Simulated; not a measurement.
# Barriers and T(E) in SiC/GaN/TiC

Is SiC/GaN/TiC a contact for electrons or for holes? The semiconductor is SiC zinc blende(111), undoped, with its far face capped by hydrogen, and the metal is TiC rock salt(111), with GaN zinc blende(111) between them (whole bilayers). After relaxation the nearest pair at the metal is Ti–Ga at 3.01 Å, at a slant. The common net has a side of 3.097 Å, which strains the semiconductor by +0.0 %, the layer between by -3.7 % and the metal by +1.1 %, against typed lattice constants near PBE's. The first steps treat the bulk crystals alone.

Method: PBE DFT, plane waves, PAW files, in the first sound run; inputs show where later runs differ.

### 1. The structure

Symmetry: F-43m, No. 216, cubic system. The conventional cell has a = 4.380 Å, b = 4.380 Å, c = 4.380 Å, α = 90.00°, β = 90.00°, γ = 90.00°. Si has 4 C at 1.90 Å nearest. Nearest to C lie 4 Si at 1.90 Å. Farther neighbours are not listed.

Structure file:

```cif
data_structure
_symmetry_space_group_name_H-M 'F-43m'
_symmetry_Int_Tables_number 216
_cell_length_a 4.3799
_cell_length_b 4.3799
_cell_length_c 4.3799
_cell_angle_alpha 90.000
_cell_angle_beta 90.000
_cell_angle_gamma 90.000
_cell_volume 84.02
loop_
_atom_site_label
_atom_site_type_symbol
_atom_site_symmetry_multiplicity
_atom_site_Wyckoff_symbol
_atom_site_fract_x
_atom_site_fract_y
_atom_site_fract_z
_atom_site_occupancy
Si1 Si 4 a 0.00000 0.00000 0.00000 1
C1 C 4 c 0.25000 0.25000 0.25000 1
```

### 2. Layer spacing of the electrode, electrode SiC zinc blende(111)

The electrode is held to the junction's net and relaxed along the normal; its spacing is used for the ideal lead layers.

Input file input.yaml:

```yaml
crystal:
  lattice:
    - [3.097, 0.0, 0.0]
    - [-1.5485, 2.6820806755, 0.0]
    - [0.0, 0.0, 7.5866014998]
  atoms:
    - { symbol: Si, position: [0.0, 0.0, 0.0] }
    - { symbol: C, position: [0.0, 0.0, 0.25] }
    - { symbol: Si, position: [0.3333333333, 0.6666666667, 0.3333333333] }
    - { symbol: C, position: [0.3333333333, 0.6666666667, 0.5833333333] }
    - { symbol: Si, position: [0.6666666667, 0.3333333333, 0.6666666667] }
    - { symbol: C, position: [0.6666666667, 0.3333333333, 0.9166666667] }
kpoints:
  mp_grid: { grid: [12, 12, 4] }
scf:
  occupations: { method: fermi_dirac, width: 0.1 }
  max_iter: 150
hamiltonian:
  xc: pbe
relax:
  f_tol: 0.01
  max_steps: 40
  cell: { fix: [a, b, angles] }
```

Started as:

```sh
dft run input.yaml --threads 4 --pin off --max-ram 16384MiB --backend cpu --events-out ev --progress --plain --runs-dir out
```

Numbers of over 12 decimals in the logs are rounded to 6 here.

Output:

```text
Engine: dft, aarch64-unknown-linux-gnu
Pseudopotentials: kind: paw
Pseudopotential: Si, paw, valence charge 4, recommended cutoff 420 eV (normal), Si.paw
Pseudopotential: C, paw, valence charge 4, recommended cutoff 420 eV (normal), C.paw
Functional definition: PBE
  parameter kappa = 0.804
  parameter beta = 0.066725
  exchange = pbe_x(kappa = kappa, mu = beta*pi^2/3)
  correlation = pbe_c(beta = beta)
Crystal: 6 atoms, lattice volume = 63.017 Å³
Basis set: ecut = 420 eV, 1225 PW (Γ), exchange–correlation on 48×48×108 points (8 copies of the dense FFT grid, shifted against one another)
Bands: 18, of which v1, the nominal top of the filled ones, is band 12 counted from 1 (11 counted from 0)
Symmetry: 18 space group operations
Space group: R3m (ITA 160), of the structure as read, at distance tolerance 4.0e-5 Å
k-points: 69 of 576 (time reversal used)
Non-local potential: Si, projectors of the file, l = 0: 2, l = 1: 2, l = 2: 2
Non-local potential: C, projectors of the file, l = 0: 2, l = 1: 2, l = 2: 1
PAW form: soft (Blöchl's): semilocal exchange-correlation on the pseudo side does not see the compensation charge
PAW one-centre angular grid: Si, 110 points (default); XC on 64 Gauss nodes
PAW one-centre angular grid: C, 110 points (default); XC on 64 Gauss nodes
Initial density: superposition of atomic densities (neutral atoms: chi_scale 0, normalization atom), corrected by the library's trained network
Initial wavefunctions: pseudopotential atomic-orbital guess
Functional: x = pbe(κ = 0.804, μ = 0.219515), c = pbe(β = 0.066725)
SCF iter   1: F=—  HF=-2661.480583 eV  |F-HF|=—  |Δ(HF+E_count)|=         —  Δρ=2.38e-3  dr2=3.80e-3  ethr=1.77e-3  ⟨swp⟩=5.7  Hψ=7146  notcnv=0
preconditioner: auto → none  [insulator: Δε(μ)=1.348 eV  Ē_g=11.854 eV  σ=0.100 eV  W_gap=1.00  n_scr=4 (ndim 8)  ℏωp=22.9 eV  f_vac=0.000  D(μ)=0.00/eV (n_scr^D=0)  ε∞_Penn≈4.7]
SCF iter   2: F=—  HF=-2661.480514 eV  |F-HF|=—  |Δ(HF+E_count)|=   6.86e-5  Δρ=5.54e-4  dr2=5.85e-5  ethr=1.58e-5  ⟨swp⟩=2.3  Hψ=2590  notcnv=0
SCF iter   3: F=—  HF=-2661.480679 eV  |F-HF|=—  |Δ(HF+E_count)|=   1.65e-4  Δρ=2.58e-4  dr2=1.20e-5  ethr=2.44e-7  ⟨swp⟩=2.8  Hψ=1980  notcnv=0
iter 4 did not close the SCF: its close was put off for the readings that it lacked (scf_convergence_deferred on its scf_iter line)
SCF iter   4: F=-2661.480725 eV  HF=-2661.480725 eV  |F-HF|=1.88e-7  |Δ(HF+E_count)|=   4.61e-5  Δρ=1.36e-5  dr2=5.17e-8  ethr=5.01e-8  ⟨swp⟩=2.0  Hψ=1946  notcnv=0
iter 5 did not close the SCF: its close was put off for the readings that it lacked (scf_convergence_deferred on its scf_iter line)
SCF iter   5: F=-2661.480725 eV  HF=-2661.480725 eV  |F-HF|=7.41e-10  |Δ(HF+E_count)|=   2.12e-7  Δρ=1.49e-6  dr2=9.24e-10  ethr=2.16e-10  ⟨swp⟩=2.0  Hψ=1968  notcnv=0
SCF iter   6: F=-2661.480725 eV  HF=-2661.480725 eV  |F-HF|=3.09e-11  |Δ(HF+E_count)|=  8.72e-10  Δρ=2.40e-7  dr2=2.16e-11  ethr=3.85e-12  ⟨swp⟩=1.4  Hψ=3467  notcnv=0
SCF 1 converged in 6 iterations: F = -2661.480725 eV  dr2 = 2.16e-11
  greatest PAW one-centre occupation: 0.643 electrons in one spin orbital (limit 2), on the C atom at site 5 (counted from 0), in its partial waves of l = 0
relax step   1: F+E_penalty+E_count = -2661.48072521 eV  Δ(F+E_penalty+E_count) = +0.000e0 eV  max|allowed force component| = 6.019e-4 eV/Å  Δτ_max = 0.0000 Å  P = -0.028 GPa  Ω = 63.017 Å³  fix = [a, b, alpha, beta, gamma]  reactions: a -0.015, b -0.015 GPa  (6 SCF iters, dr2 threshold 1.00e-7 eV, accepted)
Crystal: 6 atoms, lattice volume = 63.013 Å³
Initial density: handed on by an earlier stage of this run
Initial wavefunctions: those handed on with the density
iter 1 solved again at ethr=1.37e-9 eV; its pass at ethr=3.10e-3 eV (dr2=3.29e-7 eV) is discarded
SCF iter   1: F=—  HF=-2661.480711 eV  |F-HF|=—  |Δ(HF+E_count)|=         —  Δρ=2.20e-5  dr2=3.34e-7  ethr=1.37e-9  ⟨swp⟩=2.7  Hψ=6870  notcnv=0
preconditioner: auto → none  [insulator: Δε(μ)=1.373 eV  Ē_g=11.864 eV  σ=0.100 eV  W_gap=1.00  n_scr=4 (ndim 8)  ℏωp=22.9 eV  f_vac=0.000  D(μ)=0.00/eV (n_scr^D=0)  ε∞_Penn≈4.7]
SCF iter   2: F=—  HF=-2661.480735 eV  |F-HF|=—  |Δ(HF+E_count)|=   2.39e-5  Δρ=5.92e-6  dr2=1.72e-8  ethr=1.37e-9  ⟨swp⟩=2.0  Hψ=2070  notcnv=0
iter 3 did not close the SCF: its close was put off for the readings that it lacked (scf_convergence_deferred on its scf_iter line)
SCF iter   3: F=-2661.480735 eV  HF=-2661.480735 eV  |F-HF|=8.64e-11  |Δ(HF+E_count)|=   4.45e-9  Δρ=1.91e-6  dr2=1.30e-9  ethr=7.19e-11  ⟨swp⟩=2.1  Hψ=2054  notcnv=0
iter 4 did not close the SCF: its close was put off for the readings that it lacked (scf_convergence_deferred on its scf_iter line)
SCF iter   4: F=-2661.480735 eV  HF=-2661.480735 eV  |F-HF|=1.64e-11  |Δ(HF+E_count)|=  2.50e-11  Δρ=3.09e-7  dr2=2.37e-11  ethr=5.40e-12  ⟨swp⟩=2.0  Hψ=2072  notcnv=0
iter 5 did not close the SCF: its close was put off for the readings that it lacked (scf_convergence_deferred on its scf_iter line)
SCF iter   5: F=-2661.480735 eV  HF=-2661.480735 eV  |F-HF|=9.09e-13  |Δ(HF+E_count)|=  1.86e-11  Δρ=2.91e-8  dr2=3.26e-13  ethr=1.00e-12  ⟨swp⟩=1.0  Hψ=1242  notcnv=0
iter 6 did not close the SCF: its close was put off for the readings that it lacked (scf_convergence_deferred on its scf_iter line)
SCF iter   6: F=-2661.480735 eV  HF=-2661.480735 eV  |F-HF|=4.55e-13  |Δ(HF+E_count)|=  4.55e-13  Δρ=5.73e-9  dr2=1.10e-14  ethr=1.00e-12  ⟨swp⟩=1.0  Hψ=1242  notcnv=0
SCF iter   7: F=-2661.480735 eV  HF=-2661.480735 eV  |F-HF|=0.00e0  |Δ(HF+E_count)|=  1.36e-12  Δρ=1.24e-9  dr2=7.56e-16  ethr=1.00e-12  ⟨swp⟩=1.0  Hψ=2760  notcnv=0
SCF 2 converged in 7 iterations: F = -2661.480735 eV  dr2 = 7.56e-16
relax step   2: F+E_penalty+E_count = -2661.48073472 eV  Δ(F+E_penalty+E_count) = -9.504e-6 eV  max|allowed force component| = 1.022e-3 eV/Å  Δτ_max = 0.0000 Å  P = -0.011 GPa  Ω = 63.013 Å³  energy of the carried Pulay correction = +8.637e-6 eV  fix = [a, b, alpha, beta, gamma]  reactions: a -0.010, b -0.010 GPa  (7 SCF iters, dr2 threshold 7.10e-9 eV, accepted)
Initial wavefunctions: pseudopotential atomic-orbital guess (no wavefunctions were taken with the density)
iter 1 solved again at ethr=7.88e-8 eV; its pass at ethr=3.10e-3 eV (dr2=1.89e-5 eV) is discarded
SCF iter   1: F=—  HF=-2661.480711 eV  |F-HF|=—  |Δ(HF+E_count)|=         —  Δρ=4.10e-6  dr2=4.73e-9  ethr=7.88e-8  ⟨swp⟩=3.0  Hψ=10492  notcnv=0
eigensolver tolerance schedule: the retry pair's looser diagonalisation over-reported the residual by 3996.91 of it (diagonalisation noise at 0.11 of the residual, at the tolerance the schedule requests for it); recorded, not acted on — ethr = c·dr2/N_el stays at c = 1.0e-1
SCF iter   2: F=—  HF=-2661.480735 eV  |F-HF|=—  |Δ(HF+E_count)|=   2.40e-5  Δρ=2.24e-6  dr2=1.79e-9  ethr=1.97e-11  ⟨swp⟩=3.0  Hψ=2815  notcnv=0
SCF iter   3: F=—  HF=-2661.480735 eV  |F-HF|=—  |Δ(HF+E_count)|=  2.13e-10  Δρ=1.44e-6  dr2=6.54e-10  ethr=7.44e-12  ⟨swp⟩=1.0  Hψ=1242  notcnv=0
SCF iter   4: F=—  HF=-2661.480735 eV  |F-HF|=—  |Δ(HF+E_count)|=  4.27e-11  Δρ=9.20e-7  dr2=2.44e-10  ethr=2.73e-12  ⟨swp⟩=1.0  Hψ=1242  notcnv=0
SCF iter   5: F=—  HF=-2661.480735 eV  |F-HF|=—  |Δ(HF+E_count)|=  1.82e-12  Δρ=7.00e-7  dr2=1.37e-10  ethr=1.02e-12  ⟨swp⟩=1.0  Hψ=1242  notcnv=0
SCF iter   6: F=—  HF=-2661.480735 eV  |F-HF|=—  |Δ(HF+E_count)|=  9.09e-13  Δρ=5.39e-7  dr2=8.16e-11  ethr=1.00e-12  ⟨swp⟩=1.0  Hψ=1242  notcnv=0
iter 7 did not close the SCF: its close was put off for the readings that it lacked (scf_convergence_deferred on its scf_iter line)
SCF iter   7: F=-2661.480735 eV  HF=-2661.480735 eV  |F-HF|=1.82e-12  |Δ(HF+E_count)|=  9.09e-13  Δρ=2.86e-7  dr2=2.31e-11  ethr=1.00e-12  ⟨swp⟩=1.0  Hψ=1242  notcnv=0
iter 8 did not close the SCF: its close was put off for the readings that it lacked (scf_convergence_deferred on its scf_iter line)
SCF iter   8: F=-2661.480735 eV  HF=-2661.480735 eV  |F-HF|=4.55e-13  |Δ(HF+E_count)|=  9.09e-13  Δρ=1.04e-7  dr2=3.04e-12  ethr=1.00e-12  ⟨swp⟩=1.0  Hψ=1242  notcnv=0
iter 9 did not close the SCF: its close was put off for the readings that it lacked (scf_convergence_deferred on its scf_iter line)
SCF iter   9: F=-2661.480735 eV  HF=-2661.480735 eV  |F-HF|=4.55e-13  |Δ(HF+E_count)|=  9.09e-13  Δρ=3.64e-8  dr2=3.63e-13  ethr=1.00e-12  ⟨swp⟩=1.0  Hψ=1242  notcnv=0
iter 10 did not close the SCF: its close was put off for the readings that it lacked (scf_convergence_deferred on its scf_iter line)
SCF iter  10: F=-2661.480735 eV  HF=-2661.480735 eV  |F-HF|=1.36e-12  |Δ(HF+E_count)|=  4.55e-13  Δρ=3.81e-10  dr2=8.67e-17  ethr=1.00e-12  ⟨swp⟩=1.0  Hψ=1242  notcnv=0
SCF iter  11: F=-2661.480735 eV  HF=-2661.480735 eV  |F-HF|=9.09e-13  |Δ(HF+E_count)|=  9.09e-13  Δρ=4.02e-10  dr2=8.26e-17  ethr=1.00e-12  ⟨swp⟩=1.0  Hψ=2766  notcnv=0
SCF 3 converged in 11 iterations: F = -2661.480735 eV  dr2 = 8.26e-17
relax step   3: F+E_penalty+E_count = -2661.48073472 eV  Δ(F+E_penalty+E_count) = +2.274e-12 eV  max|allowed force component| = 1.022e-3 eV/Å  Δτ_max = 0.0000 Å  P = -0.012 GPa  Ω = 63.013 Å³  fix = [a, b, alpha, beta, gamma]  reactions: a -0.011, b -0.011 GPa  stress off target by 1.37e-2 GPa on what of the cell is left free  SCF on the basis re-selected at this cell (its energy is not comparable with the rows above)  (11 SCF iters)
basis re-selected at this cell: Δ(F+E_penalty+E_count) = +2.274e-12 eV, ΔP = -0.000 GPa vs the last step (what re-selecting the basis moved, of the pressure what is left beyond the Pulay correction that the steps carried, after the strain that the cell walked since its last selection, with what the two solves' SCF thresholds leave and, on support functions, any second-order correction that the steps lacked; it is no  [...]
SCF converged after 11 iterations
Free energy (F): -2661.480735 eV
Harris-Foulkes:  -2661.480735 eV  (|F-HF|=9.09e-13)
Internal energy: -2661.480680 eV  (E = F + TS)
E sigma→0 (E₀):  -2661.480708 eV
Entropy (-TS):   -0.000054 eV (-0.009 meV/atom)
Fermi energy:    10.071551 eV
--- Per-component energies (eV) ---
  E_band       = 82.509951
  E_kinetic    = 404.742827
  E_local      = -315.956988  (includes V_loc(G=0)·N_el)
  E_nonlocal   = 154.990211
  E_hartree    = 96.611039
  E_xc         = -315.708293
  E_vxc        = -327.066085  (∫ρ·V_xc dr)
  E_paw        = -1836.062422  (= ΣΔE_a)
  E_vpaw       = -27.422126  (= ΣTr[D̂ρ^β])
  E_aug_tail   = 0.000034  (compensation charges beyond the density's cutoff)
  E_ewald      = -850.097088
  E_smearing   = -0.000054  (= −TS)
  E_closure    = 0.000000  (closes the sum)
  Σ components = -2661.480735   (vs F -2661.480735, Δ=0.00e0)
--- Forces (eV/Å), atoms counted from 1 ---
  atom   1  Si    -0.00000000     0.00000000     0.00102225
  atom   2  C      0.00000000    -0.00000000    -0.00102214
  atom   3  Si    -0.00000000     0.00000000     0.00102225
  atom   4  C      0.00000000    -0.00000000    -0.00102214
  atom   5  Si    -0.00000000     0.00000000     0.00102225
  atom   6  C      0.00000000    -0.00000000    -0.00102214
  max |Σ_I F_I| component: 3.54e-7 eV/Å
--- Stress (GPa, compression-positive) ---
       -0.010601       0.000000      -0.000000
        0.000000      -0.010601      -0.000000
       -0.000000      -0.000000      -0.013740
  P = ⅓ Tr σ = -0.0116 GPa (-0.116 kbar)
--- Relaxed structure (2 steps of the walk, 2 accepted, 1 SCFs on fresh bases) ---
  F+E_penalty+E_count = -2661.48073472 eV   max|allowed force component| = 1.022e-3 eV/Å   (the final SCF, on the basis selected at the relaxed cell)
  cell:  # Å, volume = 63.0125 Å³
    - [3.097000, 0, 0]
    - [-1.548500, 2.682081, 0]
    - [0, 0, 7.586017]
  atoms:
    - { symbol: Si, position: [0, 0, -3.873759538431512e-6] }
    - { symbol: C, position: [0, 0, 0.250004] }
    - { symbol: Si, position: [0.333333, 0.666667, 0.333329] }
    - { symbol: C, position: [0.333333, 0.666667, 0.583337] }
    - { symbol: Si, position: [0.666667, 0.333333, 0.666663] }
    - { symbol: C, position: [0.666667, 0.333333, 0.916671] }
```

The job ended after 5.6 s (4 threads of Arm Neoverse V2, shared host; peak memory 0.42 GiB).

Little changed from the start: no atom moved by 0.005 Å and no cell edge by 0.1 %.

Numbers from this step:

```
free energy  : -2661.4807 eV
Fermi energy : 10.07 eV
pressure     : -0.01165 GPa
```

### 3. The strained electrode, electrode TiC rock salt(111)

System of this step: TiC. It takes space group R-3m (No. 166, trigonal). Conventional cell: a = 3.097 Å, b = 3.097 Å, c = 7.439 Å, α = 90.00°, β = 90.00°, γ = 120.00°. Ti has 6 C at 2.18 Å nearest. Nearest to C lie 6 Ti at 2.18 Å. Farther neighbours are not listed.

The electrode is held to the junction's net and relaxed along the normal; its spacing is used for the ideal lead layers.

input.yaml, the sections that differ from step 2:

```yaml
crystal:
  lattice:
    - [3.097, 0.0, 0.0]
    - [-1.5485, 2.6820806755, 0.0]
    - [0.0, 0.0, 7.4393771811]
  atoms:
    - { symbol: Ti, position: [0.0, 0.0, 0.0] }
    - { symbol: C, position: [0.3333333333, 0.6666666667, 0.1666666667] }
    - { symbol: Ti, position: [0.6666666667, 0.3333333333, 0.3333333333] }
    - { symbol: C, position: [0.0, 0.0, 0.5] }
    - { symbol: Ti, position: [0.3333333333, 0.6666666667, 0.6666666667] }
    - { symbol: C, position: [0.6666666667, 0.3333333333, 0.8333333333] }
# kpoints, scf, hamiltonian, relax: as in step 2
```

Output:

```text
[...]
Crystal: 6 atoms, lattice volume = 61.794 Å³
Basis set: ecut = 420 eV, 1213 PW (Γ), exchange–correlation on 48×48×100 points (8 copies of the dense FFT grid, shifted against one another)
Bands: 30, of which v1, the nominal top of the filled ones, is band 24 counted from 1 (23 counted from 0)
Symmetry: 36 space group operations
[...]
k-points: 69 of 576
[...]
SCF iter   1: F=—  HF=-8256.808493 eV  |F-HF|=—  |Δ(HF+E_count)|=         —  Δρ=3.70e-3  dr2=5.68e-3  ethr=1.77e-3  ⟨swp⟩=4.0  Hψ=7788  notcnv=0
[...]
SCF iter   6: F=-8256.807477 eV  HF=-8256.807477 eV  |F-HF|=1.94e-9  |Δ(HF+E_count)|=   3.87e-9  Δρ=7.68e-6  dr2=2.36e-8  ethr=2.08e-10  ⟨swp⟩=4.0  Hψ=6136  notcnv=0
SCF 1 converged in 6 iterations: F = -8256.807477 eV  dr2 = 2.36e-8
[...]
relax step   1: F+E_penalty+E_count = -8256.80747747 eV  Δ(F+E_penalty+E_count) = +0.000e0 eV  max|allowed force component| = 5.980e-26 eV/Å  Δτ_max = 0.0000 Å  P = -3.075 GPa  Ω = 61.794 Å³  fix = [a, b, alpha, beta, gamma]  reactions: a -5.191, b -5.191 GPa  (6 SCF iters, dr2 threshold 1.00e-7 eV, accepted)
Crystal: 6 atoms, lattice volume = 61.998 Å³
[...]
SCF iter   4: F=-8256.807657 eV  HF=-8256.807657 eV  |F-HF|=1.47e-7  |Δ(HF+E_count)|=   8.55e-7  Δρ=2.99e-5  dr2=4.21e-7  ethr=1.25e-9  ⟨swp⟩=3.0  Hψ=7260  notcnv=0
SCF 2 converged in 4 iterations: F = -8256.807657 eV  dr2 = 4.21e-7
relax step   2: F+E_penalty+E_count = -8256.80765689 eV  Δ(F+E_penalty+E_count) = -1.794e-4 eV  max|allowed force component| = 1.245e-25 eV/Å  Δτ_max = 0.0000 Å  P = -3.861 GPa  Ω = 61.998 Å³  energy of the carried Pulay correction = -3.352e-4 eV  fix = [a, b, alpha, beta, gamma]  reactions: a -5.620, b -5.620 GPa  (4 SCF iters, dr2 threshold 6.00e-7 eV, accepted)
Crystal: 6 atoms, lattice volume = 61.952 Å³
[...]
SCF iter   3: F=-8256.807784 eV  HF=-8256.807784 eV  |F-HF|=3.26e-8  |Δ(HF+E_count)|=   1.52e-7  Δρ=2.23e-5  dr2=1.60e-7  ethr=6.14e-10  ⟨swp⟩=4.1  Hψ=6236  notcnv=0
SCF 3 converged in 3 iterations: F = -8256.807784 eV  dr2 = 1.60e-7
relax step   3: F+E_penalty+E_count = -8256.80778402 eV  Δ(F+E_penalty+E_count) = -1.271e-4 eV  max|allowed force component| = 1.288e-25 eV/Å  Δτ_max = 0.0000 Å  P = -3.683 GPa  Ω = 61.952 Å³  energy of the carried Pulay correction = -2.586e-4 eV  fix = [a, b, alpha, beta, gamma]  reactions: a -5.523, b -5.523 GPa  (3 SCF iters, dr2 threshold 2.95e-7 eV, accepted)
[...]
SCF iter   5: F=-8256.808040 eV  HF=-8256.808040 eV  |F-HF|=9.09e-12  |Δ(HF+E_count)|=  4.73e-11  Δρ=2.55e-7  dr2=3.60e-11  ethr=1.00e-12  ⟨swp⟩=4.0  Hψ=6459  notcnv=0
SCF 4 converged in 5 iterations: F = -8256.808040 eV  dr2 = 3.60e-11
relax step   4: F+E_penalty+E_count = -8256.80804003 eV  Δ(F+E_penalty+E_count) = -2.560e-4 eV  max|allowed force component| = 1.551e-25 eV/Å  Δτ_max = 0.0000 Å  P = -3.678 GPa  Ω = 61.952 Å³  fix = [a, b, alpha, beta, gamma]  reactions: a -5.521, b -5.521 GPa  stress off target by 7.76e-3 GPa on what of the cell is left free  SCF on the basis re-selected at this cell (its energy is not comparable with the rows above)  (5 SCF iters)
basis re-selected at this cell: Δ(F+E_penalty+E_count) = -2.560e-4 eV, ΔP = +0.005 GPa vs the last step (what re-selecting the basis moved, of the pressure what is left beyond the Pulay correction that the steps carried, after the strain that the cell walked since its last selection, with what the two solves' SCF thresholds leave and, on support functions, any second-order correction that the steps lacked; it is no m [...]
SCF converged after 5 iterations
Free energy (F): -8256.808040 eV
[...]
Internal energy: -8256.777541 eV  (E = F + TS)
E sigma→0 (E₀):  -8256.792790 eV
Entropy (-TS):   -0.030499 eV (-5.083 meV/atom)
Fermi energy:    14.437172 eV
[...]
--- Stress (GPa, compression-positive) ---
       -5.520566      -0.000000      -0.000000
       -0.000000      -5.520566       0.000000
       -0.000000       0.000000       0.007763
  P = ⅓ Tr σ = -3.6778 GPa (-36.778 kbar)
--- Relaxed structure (3 steps of the walk, 3 accepted, 1 SCFs on fresh bases) ---
[...]
cell:  # Å, volume = 61.9516 Å³
    - [3.097000, 0, 0]
    - [-1.548500, 2.682081, 0]
    - [0, 0, 7.458290]
  atoms:
    - { symbol: Ti, position: [0, 0, 0] }
    - { symbol: C, position: [0.333333, 0.666667, 0.166667] }
    - { symbol: Ti, position: [0.666667, 0.333333, 0.333333] }
    - { symbol: C, position: [0, 0, 0.5] }
    - { symbol: Ti, position: [0.333333, 0.666667, 0.666667] }
    - { symbol: C, position: [0.666667, 0.333333, 0.833333] }
```

The job ended after 5.2 s (4 threads; peak memory 0.43 GiB; 18 s of CPU time).

The steps of the relaxation:

```tsv
step	energy less that of the first step (eV)	largest force component (eV/Å)	pressure (GPa)	volume (Å³)
1	0.0000	0.0000	-3.08	61.79
2	-0.0002	0.0000	-3.86	62.00
3	-0.0003	0.0000	-3.68	61.95
4*	-0.0006	0.0000	-3.68	61.95
```

Relaxation steps marked * repeat the geometry before them on a plane-wave basis chosen anew for their cell, so energy and pressure can jump there.

The run keeps the 36 symmetry operations that it works with, so distortions that break them were not tested.

```tsv
conventional cell, symmetrised	before	after	change
a (Å)	3.097	3.097	-0.0 %
b (Å)	3.097	3.097	-0.0 %
c (Å)	7.439	7.458	+0.3 %
volume (Å³/atom)	10.30	10.33	+0.3 %
```

Final coordinates:

```xyz
6
Lattice="3.0970 0.0000 0.0000 -1.5485 2.6821 0.0000 0.0000 0.0000 7.4583" Properties=species:S:1:pos:R:3 pbc="T T T"
Ti    0.0000    0.0000    0.0000
C     0.0000    1.7881    1.2430
Ti    1.5485    0.8940    2.4861
C     0.0000    0.0000    3.7291
Ti    0.0000    1.7881    4.9722
C     1.5485    0.8940    6.2152
```

This step gave:

- free energy: -8256.8080 eV
- Fermi energy: 14.44 eV
- pressure: -3.678 GPa

The cell grew by 0.3 % in volume.

[end of part 1 of 5]

[Logs are printed without paths, hosts, clocks, repeated set-up lines and the standing remarks that a program may print on its own settings, such as how far it seeks lower states.]

[Hosts, paths, dates, database ids (printed as entryN), source tags and the programs' standing remarks are cut or masked in the printed files.]
